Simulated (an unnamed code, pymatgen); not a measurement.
# BiB3: diffraction from a script

Aim: the powder lines of BiB3, from the structure by a short script. The structure is made up (other elements in a known structure type) and was relaxed with DFT (PBE) in that symmetry; it need not be stable.

Library: pymatgen 2026.9.24; kinematic powder X-ray diffraction, neutral independent atoms without anomalous dispersion, Lorentz-polarisation factor of an unpolarised beam without monochromator.

## Run 1: Cu Kα (mean) X-rays, λ = 1.54184 Å

File sample.cif:

```cif
data_sample
_cell_length_a 3.34525
_cell_length_b 3.34525
_cell_length_c 9.86713
_cell_angle_alpha 90.0000
_cell_angle_beta 90.0000
_cell_angle_gamma 90.0000
_space_group_name_H-M_alt 'I4/mmm'
_space_group_IT_number 139
loop_
_space_group_symop_operation_xyz
  'x,y,z'
  '-x,-y,-z'
  '-y,x,z'
  'y,-x,-z'
  '-x,-y,z'
  'x,y,-z'
  'y,-x,z'
  '-y,x,-z'
  'x,-y,-z'
  '-x,y,z'
  '-y,-x,-z'
  'y,x,z'
  '-x,y,-z'
  'x,-y,z'
  'y,x,-z'
  '-y,-x,z'
  'x+1/2,y+1/2,z+1/2'
  '-x+1/2,-y+1/2,-z+1/2'
  '-y+1/2,x+1/2,z+1/2'
  'y+1/2,-x+1/2,-z+1/2'
  '-x+1/2,-y+1/2,z+1/2'
  'x+1/2,y+1/2,-z+1/2'
  'y+1/2,-x+1/2,z+1/2'
  '-y+1/2,x+1/2,-z+1/2'
  'x+1/2,-y+1/2,-z+1/2'
  '-x+1/2,y+1/2,z+1/2'
  '-y+1/2,-x+1/2,-z+1/2'
  'y+1/2,x+1/2,z+1/2'
  '-x+1/2,y+1/2,-z+1/2'
  'x+1/2,-y+1/2,z+1/2'
  'y+1/2,x+1/2,-z+1/2'
  '-y+1/2,-x+1/2,z+1/2'
loop_
_atom_site_label
_atom_site_type_symbol
_atom_site_fract_x
_atom_site_fract_y
_atom_site_fract_z
_atom_site_occupancy
  Bi1 Bi 0.000000 0.000000 0.000000 1
  B1 B 0.500000 0.000000 0.250000 1
  B2 B 0.500000 0.500000 0.000000 1
```

File run.py:

```python
from pymatgen.analysis.diffraction.xrd import XRDCalculator
from pymatgen.io.cif import CifParser

s = CifParser("sample.cif", occupancy_tolerance=1.01).parse_structures(primitive=False)[0]
print(s.composition.formula, "|", len(s), "sites | density %.3f g/cm^3" % s.density)
calc = XRDCalculator(wavelength="CuKa")
pat = calc.get_pattern(s, two_theta_range=(0, 90))
print("2theta      d       I   hkl x multiplicity")
for tt, d, i, hkls in zip(pat.x, pat.d_hkls, pat.y, pat.hkls):
    if i >= 2:
        print("%7.3f %7.4f %7.2f  " % (tt, d, i) + " ".join("(" + " ".join(map(str, h["hkl"])) + ")x%d" % h["multiplicity"] for h in hkls))
```

```console
$ python run.py
```

```text
Bi2 B6 | 8 sites | density 7.261 g/cm^3
2theta      d       I   hkl x multiplicity
 17.980  4.9336   70.82  (0 0 2)x2
 28.167  3.1681  100.00  (1 0 1)x8
 36.422  2.4668   17.57  (0 0 4)x2
 38.041  2.3654   23.34  (1 1 0)x4
 38.380  2.3453   45.60  (1 0 3)x8
 42.376  2.1330   45.89  (1 1 2)x8
 53.685  1.7073   17.89  (1 1 4)x8
 53.945  1.6997   17.64  (1 0 5)x8
 54.891  1.6726   10.72  (2 0 0)x4
 55.910  1.6445    3.97  (0 0 6)x2
 58.244  1.5841   14.11  (2 0 2)x8
 62.825  1.4791   22.64  (2 1 1)x16
 67.679  1.3844   11.58  (2 0 4)x8
 68.959  1.3618   17.37  (2 1 3)x16
 69.632  1.3503   10.70  (1 1 6)x8
 72.809  1.2990    7.49  (1 0 7)x8
 77.370  1.2334    2.03  (0 0 8)x2
 80.578  1.1922   11.64  (2 1 5)x16
 81.357  1.1827    3.61  (2 2 0)x4
 82.205  1.1727    5.57  (2 0 6)x8
 84.178  1.1501    5.30  (2 2 2)x8
 88.175  1.1080    4.85  (3 0 1)x8
 89.644  1.0936    4.72  (1 1 8)x8
```

Time and hardware: 1.1 s on 4 threads of Arm Neoverse V2 (shared host), peak memory 0.17 GiB.

23 lines are printed; the strongest is 101 at 28.17° (d = 3.168 Å).

**Reading.** The cell of run 1 is tetragonal, I4/mmm. All indices obey h+k+l=2n, so the lattice is body-centred (I). The space group sets no further condition on zones or rows. Absences alone leave I4, I-4, I4/m, I422, I4mm, I-4m2, I-42m and I4/mmm; intensities must choose among them.

[Logs are printed without paths, hosts, clocks, repeated set-up lines and the standing remarks that a program may print on its own settings, such as how far it seeks lower states.]

[A formula made up here can match a known compound.]
